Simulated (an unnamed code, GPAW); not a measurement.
**A 6-layer slab of W(110): converging a work function**

How do cutoff, mesh, smearing and the dipole layer change the work function of a 6-layer slab of W(110)?

Calculated with GPAW 26.7.0 and the unnamed code; unnamed-code plane waves; slab in vacuum with a dipole correction, relaxation, in the first sound run; inputs show where later runs differ.

Report form: the programs' logs are mostly left out.

## (1) The structure

The cell holds 6 atoms: 6 W. Its edges and angles: a = 2.737 Å, b = 2.737 Å, c = 29.172 Å, α = 90.0°, β = 90.0°, γ = 70.5°. Vacuum lies along c.

## (2) Relaxing the atoms

Forces are removed first; all later runs use this geometry. The lowest 3 atoms are held at bulk positions and keep their forces.

File input.yaml:

```yaml
crystal:
  lattice:
    - [2.2344574285, -1.58, 0.0]
    - [2.2344574285, 1.58, 0.0]
    - [0.0, 0.0, 29.1722871427]
  atoms:
    - { symbol: W, position: [0.0, 0.0, 0.3085119777] }
    - { symbol: W, position: [0.5, 0.5, 0.3851071866] }
    - { symbol: W, position: [0.0, 0.0, 0.4617023955] }
    - { symbol: W, position: [0.5, 0.5, 0.5382976045] }
    - { symbol: W, position: [0.0, 0.0, 0.6148928134] }
    - { symbol: W, position: [0.5, 0.5, 0.6914880223] }
kpoints:
  mp_grid: { grid: [12, 12, 1] }
hamiltonian:
  xc: pbe
scf:
  occupations: { method: fermi_dirac, width: 0.1 }
efield:
  axis: 3
  dipole_correction: true
  ramp_width: 0.05
relax:
  f_tol: 0.02
  max_steps: 60
  constraints: [{ sites: [0, 1, 2] }]
output:
  write_potential: true
  write_density: true
  volumetric_format: npy
```

The run is started by

```console
$ dft run input.yaml --threads 4 --pin off --max-ram 8192MiB --backend cpu --events-out ev --progress --plain --runs-dir out
```

Wall time 25 s (4 threads of Intel Xeon Gold 6455B (Sapphire Rapids), shared host); peak memory 0.83 GiB; 98 s of CPU time.

Relaxation path:

```tsv
step	energy less that of the first step (eV)	largest force component (eV/Å)
1	0.0000	0.6904
2	0.0587	1.4241
3	-0.0171	0.1007
4	-0.0176	0.0033
5	-0.0176	0.0031
```

Relaxation step 2 was tried and not accepted.

The run keeps the 4 symmetry operations that it works with, so distortions that break them were not tested.

The atoms that moved most (Å):

```tsv
atom	dx	dy	dz	length
W5	0.000	0.000	0.064	0.064
W4	0.000	0.000	0.026	0.026
W6	0.000	0.000	0.019	0.019
```

The relaxed structure:

```xyz
6
Lattice="2.2345 -1.5800 0.0000 2.2345 1.5800 0.0000 0.0000 0.0000 29.1723" Properties=species:S:1:pos:R:3
W     0.0000    0.0000    9.0000
W     2.2345    0.0000   11.2345
W     0.0000    0.0000   13.4689
W     2.2345    0.0000   15.7293
W     0.0000    0.0000   18.0019
W     2.2345    0.0000   20.1911
```

This step gave:

```
free energy             : -62306.1275 eV
smearing term TS        : 0.1204 eV
symmetry operations     : 4
upper work function     : 4.827 eV
lower work function     : 4.887 eV
dipole along the normal : 0.002372 e·Å
dipole field            : 0.002084 V/Å
vacuum level above      : 12.73 eV
vacuum level below      : 12.79 eV
```

The electrostatic potential energy of an electron (with the applied field's), less the Fermi level, planar mean oscillates, so the rows of the table below give means over windows of 2.26 Å about each position, cut where the curve ends. Its maxima inside the range that stand out by 2 % of the span (Å: eV): 10.1: -2.84, 12.4: -2.99, 14.6: -2.57, 16.9: -2.64, 19.1: -3.23. Its minima: 9.0: -21.9, 11.2: -22.4, 13.4: -22.2, 15.8: -22.2, 17.9: -22.3, 20.1: -21.8.

Table of electrostatic potential energy of an electron (with the applied field's), less the Fermi level, planar mean by z; means over each step:

```tsv
z (Å)	electrostatic potential energy of an electron (with the applied field's), less the Fermi level, planar mean (eV)
1.13	4.88
3.39	4.89
5.65	4.82
7.91	-4.76
10.17	-12.7
12.43	-12.9
14.69	-12.5
16.95	-12.5
19.21	-13.1
21.47	-2.62
23.73	4.79
25.99	4.83
28.25	4.83
```

The valence density, planar mean oscillates, so the rows of the table below give means over windows of 2.19 Å about each position, cut where the curve ends. Its maxima inside the range that stand out by 2 % of the span (Å: e/Å³): 9.0: 1.50, 11.2: 1.49, 13.4: 1.49, 15.8: 1.50, 17.9: 1.49, 20.1: 1.50. Its minima: 10.1: 0.354, 12.4: 0.350, 14.6: 0.339, 16.9: 0.336, 19.1: 0.371.

The valence density, planar mean by z; means over each step:

```tsv
z (Å)	valence density, planar mean (e/Å³)
3.29	5.8e-6
5.48	0.00129
7.67	0.292
9.86	0.879
12.05	0.879
14.24	0.867
16.43	0.866
18.62	0.904
20.81	0.737
23.00	0.00734
25.19	3.5e-5
```

The relaxation lowered the energy of the cell by 0.0176 eV.

## (3) Plane waves, PBE

With the geometry fixed, the planar mean of the potential gives the vacuum level on each side.

This step: GPAW, PAW setups; slab in vacuum (GPAW 26.7.0).

File run.py:

```python
import json
import numpy as np
from ase import Atoms
from gpaw import GPAW, PW

slab = Atoms(
    ['W', 'W', 'W', 'W', 'W', 'W'],
    positions=[
        [0.00000, 0.00000, 9.00000],
        [2.23446, 0.00000, 11.23446],
        [0.00000, 0.00000, 13.46891],
        [2.23446, 0.00000, 15.72933],
        [0.00000, -0.00000, 18.00187],
        [2.23446, 0.00000, 20.19114]],
    cell=[[2.23446, -1.58, 0.0], [2.23446, 1.58, 0.0], [0.0, 0.0, 29.17229]],
    pbc=[True, True, False])

slab.calc = GPAW(mode=PW(400), xc='PBE', kpts={'size': (12, 12, 1), 'gamma': True},
                 occupations={'name': 'fermi-dirac', 'width': 0.1}, nbands='140%',
                 convergence={'density': 1e-05}, maxiter=200,
                 poissonsolver={'dipolelayer': 'xy'},
                 symmetry={'tolerance': 1e-3}, txt='slab.txt')
result = {}
energy = slab.get_potential_energy()
fermi = slab.calc.get_fermi_level()
v = slab.calc.get_electrostatic_potential().mean((0, 1)) - fermi
n = slab.calc.get_pseudo_density().mean((0, 1))
L = slab.cell[2, 2]
z = np.arange(len(v)) * L / len(v)
low, high = slab.positions[:, 2].min(), slab.positions[:, 2].max()
below, above = np.interp([low - 6.8, high + 6.8], z, v)
slopes = [np.interp(x, z, np.gradient(v, z)) for x in (low - 6.8, high + 6.8)]
eps = np.array([[slab.calc.get_eigenvalues(k, s) for k in range(len(slab.calc.get_ibz_k_points()))]
                for s in range(slab.calc.get_number_of_spins())]) - fermi
top, bottom = eps[eps < 0].max(), eps[eps > 0].min()
dipole = slab.get_dipole_moment()[2]
print(f'energy {energy:.4f} eV, Fermi level {fermi:.4f} eV, dipole {dipole:.5f} e A')
print(f'potential 6.8 A off the faces, from the Fermi level: lower {below:.4f} eV, upper {above:.4f} eV')
print(f'slope of the potential there: lower {slopes[0]:.5f}, upper {slopes[1]:.5f} eV/A')
print(f'nearest levels on the mesh: {top:.4f} and {bottom:.4f} eV')
print('magnetic moment', round(slab.get_magnetic_moment(), 3))
result.update(energy=energy, fermi=fermi, dipole=dipole, below=below, above=above, slopes=slopes, edges=[top, bottom],
              z=z.tolist(), v=v.tolist(), n=n.tolist(), positions=slab.positions.tolist(),
              forces=slab.get_forces(apply_constraint=False).tolist(), moments=slab.get_magnetic_moments().tolist())
json.dump(result, open('result.json', 'w'))
```

The run is started by

```console
$ OMP_NUM_THREADS=1 OPENBLAS_NUM_THREADS=1 python run.py
```

Numbers from this step:

```yaml
dipole_along_the_normal: 0.002497 e·Å
levels_nearest_the_fermi_level_on_the_mesh: -0.01219, 0.002709 eV from the Fermi level
upper_work_function: 4.830 eV
lower_work_function: 4.890 eV
```

The electrostatic potential energy of an electron (without an applied field's), less the Fermi level, planar mean oscillates, so the rows of the table below give means over windows of 2.27 Å about each position, cut where the curve ends. Its maxima inside the range that stand out by 2 % of the span (Å: eV): 10.2: -2.80, 12.3: -2.95, 14.6: -2.56, 16.9: -2.54, 19.1: -3.23. Its minima: 9.0: -29.2, 11.2: -29.9, 13.5: -29.6, 15.8: -29.6, 18.0: -29.7, 20.2: -29.3.

Table of electrostatic potential energy of an electron (without an applied field's), less the Fermi level, planar mean by z; means over each step:

```tsv
z (Å)	electrostatic potential energy of an electron (without an applied field's), less the Fermi level, planar mean (eV)
1.14	4.89
3.41	4.89
5.68	4.82
7.95	-6.40
10.22	-14.8
12.49	-15.0
14.76	-14.5
17.03	-14.5
19.30	-15.3
21.57	-1.86
23.84	4.80
26.11	4.83
28.38	4.83
```

The pseudo valence density, planar mean oscillates, so the rows of the table below give means over windows of 2.16 Å about each position, cut where the curve ends. Its maxima inside the range that stand out by 2 % of the span (Å: e/Å³): 9.1: 1.81, 11.2: 1.85, 13.4: 1.82, 15.8: 1.84, 17.9: 1.82, 20.1: 1.79. Its minima: 10.2: 0.356, 12.3: 0.352, 14.7: 0.349, 16.9: 0.335, 19.0: 0.379.

The pseudo valence density, planar mean by z; means over each step:

z (Å), pseudo valence density, planar mean (e/Å³) and a bar:
```
     3.24       0.00 
     5.40       0.00 
     7.56       0.20 #######
     9.72       0.88 #############################
    11.88       0.89 #############################
    14.04       0.89 #############################
    16.20       0.89 #############################
    18.36       0.91 ##############################
    20.52       0.84 ############################
    22.68       0.02 #
    24.84       0.00
```

Force by atom:

```tsv
atom	x (eV/Å)	y (eV/Å)	z (eV/Å)	size
W1	0.000	0.000	0.384	0.384
W2	0.000	0.000	-0.681	0.681
W3	0.000	0.000	0.315	0.315
W4	0.000	0.000	-0.001	0.001
W5	0.000	0.000	-0.002	0.002
W6	0.000	0.000	-0.014	0.014
```

The potential is flat to 6.4e-5 eV/Å where it is read, so the vacuum is wide enough. The geometry is the other program's minimum; here the largest force on a free atom is 0.014 eV/Å.

## (4) Cutoff 200

The cutoff limits how sharply the smooth valence waves can vary, which tells mostly near the atoms.

Edit run.py of step 3 so:

```diff
@@ -17,3 +17,3 @@
 
-slab.calc = GPAW(mode=PW(400), xc='PBE', kpts={'size': (12, 12, 1), 'gamma': True},
+slab.calc = GPAW(mode=PW(200), xc='PBE', kpts={'size': (12, 12, 1), 'gamma': True},
                  occupations={'name': 'fermi-dirac', 'width': 0.1}, nbands='140%',
```

The run finished. A setting was moved off its sound value on purpose, so it serves as a test and not as the result.

The fault put into the input: a cutoff under that of the base run: the energy of the cell lies 2.2 eV from the base value (ecut = 200).

The two runs compared:

```tsv
quantity	this run	sound run	difference
upper work function (eV)	4.8396	4.8301	0.00950
lower work function (eV)	4.8998	4.8902	0.00960
```

## (5) Cutoff 300

Edit run.py of step 4 so:

```diff
@@ -17,3 +17,3 @@
 
-slab.calc = GPAW(mode=PW(200), xc='PBE', kpts={'size': (12, 12, 1), 'gamma': True},
+slab.calc = GPAW(mode=PW(300), xc='PBE', kpts={'size': (12, 12, 1), 'gamma': True},
                  occupations={'name': 'fermi-dirac', 'width': 0.1}, nbands='140%',
```

The run finished. A setting was moved off its sound value on purpose, so it serves as a test and not as the result.

The fault put into the input: a cutoff under that of the base run: the energy of the cell lies 0.43 eV from the base value (ecut = 300).

The two runs compared:

```tsv
quantity	this run	sound run	difference
upper work function (eV)	4.8340	4.8301	0.00382
lower work function (eV)	4.8940	4.8902	0.00377
```

## (6) Cutoff 700: ecut = 700

Edit run.py of step 5 so:

```diff
@@ -17,3 +17,3 @@
 
-slab.calc = GPAW(mode=PW(300), xc='PBE', kpts={'size': (12, 12, 1), 'gamma': True},
+slab.calc = GPAW(mode=PW(700), xc='PBE', kpts={'size': (12, 12, 1), 'gamma': True},
                  occupations={'name': 'fermi-dirac', 'width': 0.1}, nbands='140%',
```

This step gave:

```
dipole along the normal                    : 0.002532 e·Å
levels nearest the Fermi level on the mesh : -0.01242, 0.002783 eV from the Fermi level
```

The electrostatic potential energy of an electron (without an applied field's), less the Fermi level, planar mean oscillates, so the rows of the table below give means over windows of 2.23 Å about each position, cut where the curve ends. Its maxima inside the range that stand out by 2 % of the span (Å: eV): 10.1: -2.75, 12.3: -2.95, 14.6: -2.56, 16.9: -2.54, 19.0: -3.32. Its minima: 9.1: -28.9, 11.3: -29.8, 13.5: -29.7, 15.8: -29.3, 18.0: -29.8, 20.2: -29.3.

The electrostatic potential energy of an electron (without an applied field's), less the Fermi level, planar mean by z; means over each step:

```tsv
z (Å)	electrostatic potential energy of an electron (without an applied field's), less the Fermi level, planar mean (eV)
1.11	4.89
3.34	4.89
5.57	4.84
7.80	-4.20
10.03	-14.6
12.26	-14.7
14.49	-14.3
16.72	-14.2
18.95	-15.2
21.18	-7.21
23.41	4.75
25.64	4.83
27.87	4.83
```

The pseudo valence density, planar mean oscillates, so the rows of the table below give means over windows of 2.27 Å about each position, cut where the curve ends. Its maxima inside the range that stand out by 2 % of the span (Å: e/Å³): 9.1: 1.81, 11.2: 1.83, 13.5: 1.85, 15.7: 1.86, 18.0: 1.85, 20.3: 1.83. Its minima: 10.0: 0.358, 12.3: 0.352, 14.6: 0.342, 16.9: 0.335, 19.1: 0.375.

The pseudo valence density, planar mean by z; means over each step:

z (Å), pseudo valence density, planar mean (e/Å³) and a bar:
```
     3.41       0.00 
     5.68       0.00 
     7.95       0.50 ################
    10.22       0.90 #############################
    12.49       0.90 #############################
    14.76       0.88 ############################
    17.03       0.87 ############################
    19.30       0.93 ##############################
    21.57       0.26 ########
    23.84       0.00 
    26.11       0.00
```

Force by atom:

```tsv
atom	x (eV/Å)	y (eV/Å)	z (eV/Å)	size
W1	0.000	0.000	0.383	0.383
W2	0.000	0.000	-0.682	0.682
W3	0.000	0.000	0.315	0.315
W4	0.000	0.000	-0.001	0.001
W5	0.000	0.000	-0.002	0.002
W6	0.000	0.000	-0.017	0.017
```

The upper face's work function is 4.830 eV, against 4.830 eV in the first plane-wave PBE run at this geometry.

## (7) K mesh 4×4

The mesh in the plane samples the bands: a metal's Fermi level needs it dense, and band edges must lie on it.

Edit run.py of step 6 so:

```diff
@@ -17,3 +17,3 @@
 
-slab.calc = GPAW(mode=PW(700), xc='PBE', kpts={'size': (12, 12, 1), 'gamma': True},
+slab.calc = GPAW(mode=PW(400), xc='PBE', kpts={'size': (4, 4, 1), 'gamma': True},
                  occupations={'name': 'fermi-dirac', 'width': 0.1}, nbands='140%',
```

The run finished with changed settings (kpts = [4, 4]); it serves as a test.

The two runs compared:

```tsv
quantity	this run	sound run	difference
upper work function (eV)	4.5700	4.8301	-0.260
lower work function (eV)	4.6343	4.8902	-0.256
```

One result that differs is the upper work function, 4.57 eV against 4.83 eV.

## (8) K mesh 7×7

Edit run.py of step 7 so:

```diff
@@ -17,3 +17,3 @@
 
-slab.calc = GPAW(mode=PW(400), xc='PBE', kpts={'size': (4, 4, 1), 'gamma': True},
+slab.calc = GPAW(mode=PW(400), xc='PBE', kpts={'size': (7, 7, 1), 'gamma': True},
                  occupations={'name': 'fermi-dirac', 'width': 0.1}, nbands='140%',
```

The run finished with changed settings (kpts = [7, 7]); it serves as a test.

Side by side:

```tsv
quantity	this run	sound run	difference
upper work function (eV)	4.8425	4.8301	0.0124
lower work function (eV)	4.8963	4.8902	0.00612
```

## (9) K mesh 18×18: kpts = [18, 18]

Edit run.py of step 8 so:

```diff
@@ -17,3 +17,3 @@
 
-slab.calc = GPAW(mode=PW(400), xc='PBE', kpts={'size': (7, 7, 1), 'gamma': True},
+slab.calc = GPAW(mode=PW(400), xc='PBE', kpts={'size': (18, 18, 1), 'gamma': True},
                  occupations={'name': 'fermi-dirac', 'width': 0.1}, nbands='140%',
```

This step gave:

| Property | Result |
| --- | --- |
| dipole along the normal | 0.002456 e·Å |
| levels nearest the Fermi level on the mesh | -5.54e-4, 0.008715 eV from the Fermi level |
| upper work function | 4.841 eV |
| lower work function | 4.900 eV |

The electrostatic potential energy of an electron (without an applied field's), less the Fermi level, planar mean oscillates, so the rows of the table below give means over windows of 2.27 Å about each position, cut where the curve ends. Its maxima inside the range that stand out by 2 % of the span (Å: eV): 10.2: -2.80, 12.3: -2.97, 14.6: -2.59, 16.9: -2.56, 19.1: -3.23. Its minima: 9.0: -29.2, 11.2: -29.9, 13.5: -29.7, 15.8: -29.6, 18.0: -29.8, 20.2: -29.3.

Electrostatic potential energy of an electron (without an applied field's), less the Fermi level, planar mean against z; means over each step:

z (Å), electrostatic potential energy of an electron (without an applied field's), less the Fermi level, planar mean (eV) and a bar from the least value:
```
     1.14        4.9 ##############################
     3.41        4.9 ##############################
     5.68        4.8 ##############################
     7.95       -6.4 #############
    10.22      -14.9 #
    12.49      -15.0 
    14.76      -14.6 #
    17.03      -14.5 #
    19.30      -15.3 
    21.57       -1.8 ####################
    23.84        4.8 ##############################
    26.11        4.8 ##############################
    28.38        4.8 ##############################
```

The upper face's work function is 4.841 eV, against 4.830 eV in the first plane-wave PBE run at this geometry.

[end of part 1 of 2]

[Logs are printed without paths, hosts, clocks, repeated set-up lines and the standing remarks that a program may print on its own settings, such as how far it seeks lower states.]

[Hosts, paths, dates, database ids (printed as entryN), source tags and the programs' standing remarks are cut or masked in the printed files.]
